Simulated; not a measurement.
# How the conductance of NiSi2/Si/NiSi2 changes with thickness, part 4 of 6

Aim: the conductance of NiSi2/Si/NiSi2 junctions as the barrier thickens. Both electrodes are NiSi2 fluorite(111) turned by 180 degrees (type B); the barrier is Si diamond(111) (whole bilayers). In the first transport cell, after relaxation, the nearest pair of electrode and barrier is Si–Si at 2.37 Å, along the normal, at the lower face and Si–Si at 2.37 Å, along the normal, at the upper one. All share a net of side 3.84 Å, which strains the lower electrode by +0.0 % and the barrier by -0.7 %, against typed lattice constants near PBE's. The first steps treat the bulk electrodes alone.

PBE DFT, plane waves, PAW files (the session's first sound run).

So far, transmission at the Fermi level (a spin, zone mean): step 4 (the open system: T(E)) 0.127. Also channels of the lower lead: step 4 1.16.

### Step 5. Conductance, atomic planes in the barrier 4, gap between the electrodes 8.71 Å

Level of this step: PBE DFT, plane waves, PAW files; ballistic transmission by layer matching between semi-infinite leads.

System of this step: NiSi2/Si/NiSi2. The cell holds 54 atoms: 38 Si and 16 Ni. Its edges and angles: a = 3.840 Å, b = 3.840 Å, c = 73.491 Å, α = 90.0°, β = 90.0°, γ = 120.0°. Regions: left electrode, 25 atoms (17 Si and 8 Ni); barrier, 4 atoms (4 Si); right electrode, 25 atoms (17 Si and 8 Ni). Vacuum lies along c.

The conductance needs T(E) within ten thermal energies of the Fermi level, on steps under 1.5 kT, and a finer mesh (24×24), since the current can rest on few wavevectors.

The input, input.yaml:

```yaml
crystal:
  lattice:
    - [3.84, 0.0, 0.0]
    - [-1.92, 3.3255375505, 0.0]
    - [0.0, 0.0, 73.4907073821]
  atoms:
    - { symbol: Si, position: [0.0, 0.0, 0.0952501377] }
    - { symbol: Si, position: [0.33333333, 0.66666667, 0.1165006766] }
    - { symbol: Ni, position: [0.0, 0.0, 0.1273934143] }
    - { symbol: Si, position: [0.66666667, 0.33333333, 0.138286152] }
    - { symbol: Si, position: [0.0, 0.0, 0.1595366909] }
    - { symbol: Ni, position: [0.66666667, 0.33333333, 0.1704294286] }
    - { symbol: Si, position: [0.33333333, 0.66666667, 0.1813221663] }
    - { symbol: Si, position: [0.66666667, 0.33333333, 0.2025727052] }
    - { symbol: Ni, position: [0.33333333, 0.66666667, 0.2134654429] }
    - { symbol: Si, position: [0.0, 0.0, 0.2243581806] }
    - { symbol: Si, position: [0.33333333, 0.66666667, 0.2456087194] }
    - { symbol: Ni, position: [0.0, 0.0, 0.2565014571] }
    - { symbol: Si, position: [0.66666667, 0.33333333, 0.2673941949] }
    - { symbol: Si, position: [0.0, 0.0, 0.2886447337] }
    - { symbol: Ni, position: [0.66666667, 0.33333333, 0.2995374714] }
    - { symbol: Si, position: [0.33333333, 0.66666667, 0.3104302091] }
    - { symbol: Si, position: [0.66666667, 0.33333333, 0.331680748] }
    - { symbol: Ni, position: [0.33333333, 0.66666667, 0.3425734857] }
    - { symbol: Si, position: [0.0, 0.0, 0.3534662234] }
    - { symbol: Si, position: [0.33333333, 0.66666667, 0.3747167623] }
    - { symbol: Ni, position: [0.0, 0.0, 0.3856095] }
    - { symbol: Si, position: [0.66666667, 0.33333333, 0.3965022377] }
    - { symbol: Si, position: [0.0, 0.0, 0.4177527766] }
    - { symbol: Ni, position: [0.66666667, 0.33333333, 0.4286455143] }
    - { symbol: Si, position: [0.33333333, 0.66666667, 0.4407688142] }
    - { symbol: Si, position: [0.33333333, 0.66666667, 0.4730419364] }
    - { symbol: Si, position: [0.66666667, 0.33333333, 0.4838750274] }
    - { symbol: Si, position: [0.66666667, 0.33333333, 0.5161247666] }
    - { symbol: Si, position: [0.0, 0.0, 0.5269578951] }
    - { symbol: Si, position: [0.0, 0.0, 0.559231063] }
    - { symbol: Ni, position: [0.66666667, 0.33333333, 0.5713544857] }
    - { symbol: Si, position: [0.33333333, 0.66666667, 0.5822472234] }
    - { symbol: Si, position: [0.66666667, 0.33333333, 0.6034977623] }
    - { symbol: Ni, position: [0.33333333, 0.66666667, 0.6143905] }
    - { symbol: Si, position: [0.0, 0.0, 0.6252832377] }
    - { symbol: Si, position: [0.33333333, 0.66666667, 0.6465337766] }
    - { symbol: Ni, position: [0.0, 0.0, 0.6574265143] }
    - { symbol: Si, position: [0.66666667, 0.33333333, 0.668319252] }
    - { symbol: Si, position: [0.0, 0.0, 0.6895697909] }
    - { symbol: Ni, position: [0.66666667, 0.33333333, 0.7004625286] }
    - { symbol: Si, position: [0.33333333, 0.66666667, 0.7113552663] }
    - { symbol: Si, position: [0.66666667, 0.33333333, 0.7326058051] }
    - { symbol: Ni, position: [0.33333333, 0.66666667, 0.7434985429] }
    - { symbol: Si, position: [0.0, 0.0, 0.7543912806] }
    - { symbol: Si, position: [0.33333333, 0.66666667, 0.7756418194] }
    - { symbol: Ni, position: [0.0, 0.0, 0.7865345571] }
    - { symbol: Si, position: [0.66666667, 0.33333333, 0.7974272948] }
    - { symbol: Si, position: [0.0, 0.0, 0.8186778337] }
    - { symbol: Ni, position: [0.66666667, 0.33333333, 0.8295705714] }
    - { symbol: Si, position: [0.33333333, 0.66666667, 0.8404633091] }
    - { symbol: Si, position: [0.66666667, 0.33333333, 0.861713848] }
    - { symbol: Ni, position: [0.33333333, 0.66666667, 0.8726065857] }
    - { symbol: Si, position: [0.0, 0.0, 0.8834993234] }
    - { symbol: Si, position: [0.33333333, 0.66666667, 0.9047498623] }
kpoints:
  mp_grid: { grid: [8, 8, 1] }
scf:
  occupations: { method: fermi_dirac, width: 0.1 }
  max_iter: 150
hamiltonian:
  xc: pbe
output:
  transmission:
    kmesh: [24, 24]
    e_range: [-0.26, 0.27]
    de: 0.0375
    leads: [[10, 13], [40, 43]]
```

Launch:

```
$ dft run input.yaml --threads 8 --pin off --max-ram 24576MiB --backend cpu --events-out ev --progress --plain --runs-dir out
```

Numbers of over 12 decimals in the logs are rounded to 6 here.

Log:

```text
[...]
Crystal: 54 atoms, lattice volume = 938.481 Å³
Basis set: ecut = 420 eV, 18281 PW (Γ)
Bands: 274, of which v1, the nominal top of the filled ones, is band 220 counted from 1 (219 counted from 0)
Symmetry: 12 space group operations
[...]
k-points: 10 of 64
[...]
SCF iter   1: F=—  HF=-117610.516882 eV  |F-HF|=—  |Δ(HF+E_count)|=         —  Δρ=1.29e-2  dr2=1.87e1  ethr=1.77e-3  ⟨swp⟩=8.5  Hψ=13918  notcnv=0  defer=106
[...]
SCF iter  10: F=-117610.220369 eV  HF=-117610.220369 eV  |F-HF|=1.82e-8  |Δ(HF+E_count)|=   1.46e-7  Δρ=2.04e-6  dr2=4.90e-8  ethr=2.27e-11  ⟨swp⟩=17.9  Hψ=11729  notcnv=0
SCF 1 converged in 10 iterations: F = -117610.220369 eV  dr2 = 4.90e-8
[...]
transmission: 310 of 2989 steps passed
transmission: 604 of 2989 steps passed
[...]
transmission: 2989 of 2989 steps passed
SCF converged after 10 iterations
Free energy (F): -117610.220369 eV
[...]
Internal energy: -117609.720449 eV  (E = F + TS)
E sigma→0 (E₀):  -117609.970409 eV
Entropy (-TS):   -0.499920 eV (-9.258 meV/atom)
Fermi energy:    8.686816 eV
[...]
--- Band table (eV; the first three rows and the last of 10) ---
  k-point 0: bands = [... 216 lower, 9.7748, 9.9040, 9.9466, 9.9466, 9.9558, 9.9558, 9.9735, 10.1286, ... 50 higher]
  k-point 1: bands = [... 216 lower, 9.3457, 9.4489, 9.4792, 9.5387, 9.5536, 9.5837, 9.6065, 9.6865, ... 50 higher]
  k-point 2: bands = [... 216 lower, 8.5323, 8.5645, 8.6047, 8.7011, 8.7202, 8.8598, 8.8902, 8.9223, ... 50 higher]
  k-point 9: bands = [... 216 lower, 7.1295, 7.3778, 7.3778, 7.5805, 7.9468, 8.1043, 8.1043, 9.0770, ... 50 higher]
--- Transmission ---
  basis      : 109 plane waves across, 49 finite elements along
  points     : 61, standing for a mesh of 24 x 24
  filling    : by the input's occupations and mesh, since the crystals that have channels conduct as metals do. If one of these is a semiconductor, that mesh has misplaced its level
[...]
filled         : 21.6 meV under the level at which it is neutral
    channels       : 1.060764e0 a spin
    conductance    : 6.3046e14 S/m² at 300 K; may be off by some 0.0 % by where its bands' edges are placed, 5.6 % from the k-mesh, 1.1 % from the distance to neutral
    slowest decay  : 0.0353 /Å at (0.2083, 0.1667)
[...]
filled         : 21.6 meV under the level at which it is neutral
    channels       : 1.060764e0 a spin
[...]
slowest decay  : 0.0353 /Å at (0.2083, 0.1667)
  junction   : crystal 0 to crystal 1, 20.43 to 53.06 Å
    transmission   : 1.523107e-1 a spin
    conductance    : 9.0980e13 S/m² at 300 K (1.0555e14 on every other point, 9.1157e13 on every other energy)
    error estimate : 0.2 % from the energy spacing and 0.0 % from band edges of the leads and from resonances (wavevectors taken as independent; lower de), 22.3 % from the k-mesh, 10.6 % from the steps of its leads' Hamiltonians or their offsets (lay more layers), 3.8 % from the distance to neutral
    resistance     : 9.4052e-3 Ω µm² beyond half of each lead's own
```

It took 2.5 min on 8 threads of Arm Neoverse V2, shared host; peak memory 10 GiB; 17 min of CPU time.

Numbers from this step:

* free energy: -117610.2204 eV
* Fermi energy: 8.687 eV
* transmission at the Fermi level (a spin, zone mean): 0.1523
* channels of the lower lead: 1.061
* channels of the upper lead: 1.061
* potential step in the lower lead: 7.3 meV
* ballistic conductance of the lower lead: 6.30e14 S/m²
* potential step in the upper lead: 7.3 meV
* ballistic conductance of the upper lead: 6.30e14 S/m²
* junction conductance: 9.10e13 S/m²
* error estimates by source, in the log's order: 0.2, 0, 22.3, 10.6, 3.8 %
* resistance-area product beyond the leads: 0.009405 Ω um²

One spin. Table of transmission, zone mean by energy, zero at the Fermi level:

```tsv
energy (eV)	transmission, zone mean
-0.260	0.141
-0.223	0.124
-0.185	0.120
-0.147	0.143
-0.110	0.162
-0.072	0.154
-0.035	0.169
0.003	0.152
0.040	0.139
0.077	0.120
0.115	0.124
0.152	0.139
0.190	0.154
0.228	0.162
0.265	0.156
```

One spin. The open channels, zone mean, lower lead = upper lead by energy, zero at the Fermi level:

```tsv
energy (eV)	open channels, zone mean, lower lead = upper lead
-0.260	0.821
-0.223	0.852
-0.185	0.894
-0.147	0.925
-0.110	1.01
-0.072	1.03
-0.035	1.03
0.003	1.06
0.040	1.06
0.077	1.08
0.115	1.13
0.152	1.15
0.190	1.19
0.228	1.26
0.265	1.28
```

Transmission over k1 and k2. At 0.0025 eV from the Fermi level.

Ten even steps from '0' (0.000) to '9' (0.997):
```
000000000000000000000000
000000000000000000000000
000000100100000000000000
000006200026000000000000
000067200002760000000000
000122116061122100000000
000000125005210000000000
000000657686756000000000
000100006699660000100000
000020608999998060200000
000062156990099651260000
000007127690009672170000
000006215699009965126000
000000206089999980602000
000000100006699660000100
000000000065768675600000
000000000001250052100000
000000000122116061122100
000000000006720000276000
000000000000062000260000
000000000000000100100000
000000000000000000000000
000000000000000000000000
000000000000000000000000
```
Columns: k1 (b1) from -0.5 to 0.458; rows upwards: k2 (b2) from -0.5 to 0.458.

G = 9.1e13 S/m² (1/G = 0.0110 Ω µm²). The largest error estimate is 22 %, from the mesh across the current. In the worse lead the potential repeats within 7.3 meV, which the program lets pass, though it still puts 11 % of error on the junction's conductance through them. By hand, Landauer's formula with T at one energy: G = (e²/h) ΣT / A = 3.874e-5 S × 0.305 / 12.77 Å² = 9.2e13 S/m², with T summed over both spins. The printed value averages T over the Fermi window and is 0.98 times this.

### Step 6. Conductance, 56 atoms

System of this step: NiSi2/Si/NiSi2. The cell holds 56 atoms: 40 Si and 16 Ni. Cell: a = 3.840 Å, b = 3.840 Å, c = 76.667 Å, α = 90.0°, β = 90.0°, γ = 120.0°. Regions: left electrode, 25 atoms (17 Si and 8 Ni); barrier, 6 atoms (6 Si); right electrode, 25 atoms (17 Si and 8 Ni). Vacuum lies along c.

Barrier layers are added or taken out in the middle, and the relaxed faces stay.

The input, input.yaml:

```yaml
crystal:
  lattice:
    - [3.84, 0.0, 0.0]
    - [-1.92, 3.3255375505, 0.0]
    - [0.0, 0.0, 76.6672800477]
  atoms:
    - { symbol: Si, position: [0.0, 0.0, 0.0913036173] }
    - { symbol: Si, position: [0.33333333, 0.66666667, 0.1116736778] }
    - { symbol: Ni, position: [0.0, 0.0, 0.1221150943] }
    - { symbol: Si, position: [0.66666667, 0.33333333, 0.1325565108] }
    - { symbol: Si, position: [0.0, 0.0, 0.1529265713] }
    - { symbol: Ni, position: [0.66666667, 0.33333333, 0.1633679877] }
    - { symbol: Si, position: [0.33333333, 0.66666667, 0.1738094042] }
    - { symbol: Si, position: [0.66666667, 0.33333333, 0.1941794647] }
    - { symbol: Ni, position: [0.33333333, 0.66666667, 0.2046208811] }
    - { symbol: Si, position: [0.0, 0.0, 0.2150622976] }
    - { symbol: Si, position: [0.33333333, 0.66666667, 0.2354323581] }
    - { symbol: Ni, position: [0.0, 0.0, 0.2458737746] }
    - { symbol: Si, position: [0.66666667, 0.33333333, 0.256315191] }
    - { symbol: Si, position: [0.0, 0.0, 0.2766852515] }
    - { symbol: Ni, position: [0.66666667, 0.33333333, 0.287126668] }
    - { symbol: Si, position: [0.33333333, 0.66666667, 0.2975680844] }
    - { symbol: Si, position: [0.66666667, 0.33333333, 0.3179381449] }
    - { symbol: Ni, position: [0.33333333, 0.66666667, 0.3283795614] }
    - { symbol: Si, position: [0.0, 0.0, 0.3388209778] }
    - { symbol: Si, position: [0.33333333, 0.66666667, 0.3591910384] }
    - { symbol: Ni, position: [0.0, 0.0, 0.3696324548] }
    - { symbol: Si, position: [0.66666667, 0.33333333, 0.3800738713] }
    - { symbol: Si, position: [0.0, 0.0, 0.4004439318] }
    - { symbol: Ni, position: [0.66666667, 0.33333333, 0.4108853482] }
    - { symbol: Si, position: [0.33333333, 0.66666667, 0.4225063407] }
    - { symbol: Si, position: [0.33333333, 0.66666667, 0.4534422834] }
    - { symbol: Si, position: [0.66666667, 0.33333333, 0.4638265245] }
    - { symbol: Si, position: [0.66666667, 0.33333333, 0.494740053] }
    - { symbol: Si, position: [0.0, 0.0, 0.5052597663] }
    - { symbol: Si, position: [0.0, 0.0, 0.536173278] }
    - { symbol: Si, position: [0.33333333, 0.66666667, 0.5465575551] }
    - { symbol: Si, position: [0.33333333, 0.66666667, 0.5774935415] }
    - { symbol: Ni, position: [0.0, 0.0, 0.5891146518] }
    - { symbol: Si, position: [0.66666667, 0.33333333, 0.5995560682] }
    - { symbol: Si, position: [0.0, 0.0, 0.6199261287] }
    - { symbol: Ni, position: [0.66666667, 0.33333333, 0.6303675452] }
    - { symbol: Si, position: [0.33333333, 0.66666667, 0.6408089616] }
    - { symbol: Si, position: [0.66666667, 0.33333333, 0.6611790222] }
    - { symbol: Ni, position: [0.33333333, 0.66666667, 0.6716204386] }
    - { symbol: Si, position: [0.0, 0.0, 0.6820618551] }
    - { symbol: Si, position: [0.33333333, 0.66666667, 0.7024319156] }
    - { symbol: Ni, position: [0.0, 0.0, 0.712873332] }
    - { symbol: Si, position: [0.66666667, 0.33333333, 0.7233147485] }
    - { symbol: Si, position: [0.0, 0.0, 0.743684809] }
    - { symbol: Ni, position: [0.66666667, 0.33333333, 0.7541262254] }
    - { symbol: Si, position: [0.33333333, 0.66666667, 0.7645676419] }
    - { symbol: Si, position: [0.66666667, 0.33333333, 0.7849377024] }
    - { symbol: Ni, position: [0.33333333, 0.66666667, 0.7953791189] }
    - { symbol: Si, position: [0.0, 0.0, 0.8058205353] }
    - { symbol: Si, position: [0.33333333, 0.66666667, 0.8261905958] }
    - { symbol: Ni, position: [0.0, 0.0, 0.8366320123] }
    - { symbol: Si, position: [0.66666667, 0.33333333, 0.8470734287] }
    - { symbol: Si, position: [0.0, 0.0, 0.8674434892] }
    - { symbol: Ni, position: [0.66666667, 0.33333333, 0.8778849057] }
    - { symbol: Si, position: [0.33333333, 0.66666667, 0.8883263222] }
    - { symbol: Si, position: [0.66666667, 0.33333333, 0.9086963827] }
kpoints:
  mp_grid: { grid: [8, 8, 1] }
scf:
  occupations: { method: fermi_dirac, width: 0.1 }
  max_iter: 150
hamiltonian:
  xc: pbe
output:
  transmission:
    kmesh: [24, 24]
    e_range: [-0.26, 0.27]
    de: 0.0375
    leads: [[10, 13], [42, 45]]
```

Log:

```text
[...]
Crystal: 56 atoms, lattice volume = 979.046 Å³
Basis set: ecut = 420 eV, 19073 PW (Γ)
Bands: 280, of which v1, the nominal top of the filled ones, is band 224 counted from 1 (223 counted from 0)
Symmetry: 12 space group operations
[...]
k-points: 10 of 64
[...]
SCF iter   1: F=—  HF=-118882.157049 eV  |F-HF|=—  |Δ(HF+E_count)|=         —  Δρ=1.27e-2  dr2=2.04e1  ethr=1.77e-3  ⟨swp⟩=8.5  Hψ=14002  notcnv=0  defer=109
[...]
SCF iter  11: F=-118881.844471 eV  HF=-118881.844471 eV  |F-HF|=1.23e-8  |Δ(HF+E_count)|=   1.73e-8  Δρ=9.48e-7  dr2=1.59e-8  ethr=2.23e-11  ⟨swp⟩=17.1  Hψ=11079  notcnv=0
SCF 1 converged in 11 iterations: F = -118881.844471 eV  dr2 = 1.59e-8
[...]
transmission: 334 of 3233 steps passed
transmission: 652 of 3233 steps passed
[...]
transmission: 3233 of 3233 steps passed
SCF converged after 11 iterations
Free energy (F): -118881.844471 eV
[...]
Internal energy: -118881.336717 eV  (E = F + TS)
E sigma→0 (E₀):  -118881.590594 eV
Entropy (-TS):   -0.507754 eV (-9.067 meV/atom)
Fermi energy:    8.580791 eV
[...]
--- Band table (eV; the first three rows and the last of 10) ---
  k-point 0: bands = [... 220 lower, 9.6658, 9.8070, 9.8440, 9.8440, 9.8477, 9.8477, 9.8535, 10.0217, ... 52 higher]
  k-point 1: bands = [... 220 lower, 9.2356, 9.3485, 9.3685, 9.4381, 9.4436, 9.4822, 9.4997, 9.5869, ... 52 higher]
  k-point 2: bands = [... 220 lower, 8.4228, 8.4633, 8.4924, 8.5935, 8.6199, 8.7639, 8.7757, 8.8251, ... 52 higher]
  k-point 9: bands = [... 220 lower, 6.9910, 7.2719, 7.2719, 7.6538, 7.6687, 7.9984, 7.9984, 8.9705, ... 52 higher]
--- Transmission ---
  basis      : 109 plane waves across, 53 finite elements along
  points     : 61, standing for a mesh of 24 x 24
[...]
filled         : 21.7 meV under the level at which it is neutral
    channels       : 1.060764e0 a spin
[...]
slowest decay  : 0.0353 /Å at (0.2083, 0.1667)
[...]
filled         : 21.7 meV under the level at which it is neutral
    channels       : 1.060764e0 a spin
[...]
slowest decay  : 0.0353 /Å at (0.2083, 0.1667)
  junction   : crystal 0 to crystal 1, 20.43 to 56.24 Å
    transmission   : 8.796670e-2 a spin
[...]
resistance     : 1.7430e-2 Ω µm² beyond half of each lead's own
```

Run time: 2.8 min. Hardware: 8 threads; peak memory 11 GiB; 20 min of CPU time.

Numbers from this step:

| Quantity | Value |
| --- | --- |
| free energy | -118881.8445 eV |
| Fermi energy | 8.581 eV |
| transmission at the Fermi level (a spin, zone mean) | 0.08797 |
| potential step in the lower lead | 7.4 meV |
| potential step in the upper lead | 7.4 meV |
| junction conductance | 5.26e13 S/m² |
| error estimates by source, in the log's order | 1.1, 0, 27.3, 10.4, 7.7 % |
| resistance-area product beyond the leads | 0.01743 Ω um² |

One spin. Table of transmission, zone mean by energy, zero at the Fermi level:

```tsv
energy (eV)	transmission, zone mean
-0.260	0.0651
-0.223	0.0729
-0.185	0.105
-0.147	0.0990
-0.110	0.102
-0.072	0.0931
-0.035	0.0962
0.003	0.0880
0.040	0.0655
0.077	0.0611
0.115	0.0808
0.152	0.0987
0.190	0.0797
0.228	0.0794
0.265	0.0668
```

One spin. The open channels, zone mean, lower lead = upper lead by energy, zero at the Fermi level:

```tsv
energy (eV)	open channels, zone mean, lower lead = upper lead
-0.260	0.821
-0.223	0.852
-0.185	0.894
-0.147	0.925
-0.110	1.01
-0.072	1.03
-0.035	1.03
0.003	1.06
0.040	1.06
0.077	1.08
0.115	1.13
0.152	1.15
0.190	1.19
0.228	1.26
0.265	1.28
```

Transmission over k1 and k2. At 0.0025 eV from the Fermi level; zeros and values more than six decades under the largest are shown at that floor.

log10 of the mean of each cell; the least values stand at a floor. Values, 12 rows by 16 columns:
```
-3.3 -2.8 -2.6 -2.8 -6.0 -6.0 -2.7 -2.6 -2.9 -3.4 -4.4 -5.2 -6.0 -6.0 -4.7 -4.5
-3.2 -2.5 -2.0 -1.4 -0.9 -2.6 -1.0 -1.3 -1.9 -2.4 -3.3 -5.1 -6.0 -6.0 -6.0 -5.1
-6.0 -3.2 -0.9 -0.7 -1.0 -1.0 -1.2 -0.9 -0.7 -1.1 -1.0 -6.0 -6.0 -6.0 -6.0 -6.0
-5.1 -6.0 -2.6 -1.8 -0.8 -0.6 -0.6 -0.5 -0.7 -0.8 -2.2 -4.7 -6.0 -5.1 -5.0 -5.0
-3.2 -2.6 -1.0 -1.5 -0.9 -0.5 -0.2 -0.1 -0.2 -0.4 -1.2 -1.2 -0.9 -2.4 -3.1 -4.0
-3.3 -2.6 -1.6 -0.7 -1.0 -0.6 -0.2 -0.5 -0.8 -0.2 -0.5 -0.9 -0.7 -1.1 -2.3 -3.0
-3.6 -3.3 -2.4 -1.4 -1.0 -0.8 -0.5 -0.1 -0.3 -0.1 -0.2 -0.6 -0.9 -1.0 -2.0 -2.6
-3.8 -4.5 -3.5 -3.1 -1.0 -2.4 -1.2 -0.6 -0.4 -0.2 -0.5 -0.7 -1.0 -2.2 -1.0 -3.2
-6.0 -6.0 -6.0 -6.0 -6.0 -6.0 -0.9 -1.1 -0.9 -0.8 -1.0 -0.9 -1.1 -1.2 -1.0 -6.0
-5.1 -6.0 -6.0 -6.0 -6.0 -5.1 -2.4 -1.4 -0.8 -1.1 -2.2 -1.7 -0.8 -0.9 -2.1 -2.9
-3.6 -4.8 -6.0 -6.0 -6.0 -4.9 -3.3 -2.7 -2.2 -2.1 -1.0 -6.0 -1.0 -2.1 -2.3 -2.7
-3.7 -3.8 -3.8 -5.4 -6.0 -4.8 -3.7 -3.7 -3.3 -3.0 -3.3 -5.4 -6.0 -3.4 -3.0 -3.3
```
Columns: k1 (b1) from -0.5 to 0.458; rows upwards: k2 (b2) from -0.5 to 0.458.

G = 5.3e13 S/m² (1/G = 0.0190 Ω µm²), 0.58 times the step before of this kind. The largest error estimate is 27 %, from the mesh across the current. In the worse lead the potential repeats within 7.4 meV, which the program lets pass, though it still puts 10 % of error on the junction's conductance through them.

(Part 4 of 6 ends here.)

[Logs are printed without paths, hosts, clocks, repeated set-up lines and the standing remarks that a program may print on its own settings, such as how far it seeks lower states.]

[Hosts, paths, dates, database ids (printed as entryN), source tags and the programs' standing remarks are cut or masked in the printed files.]
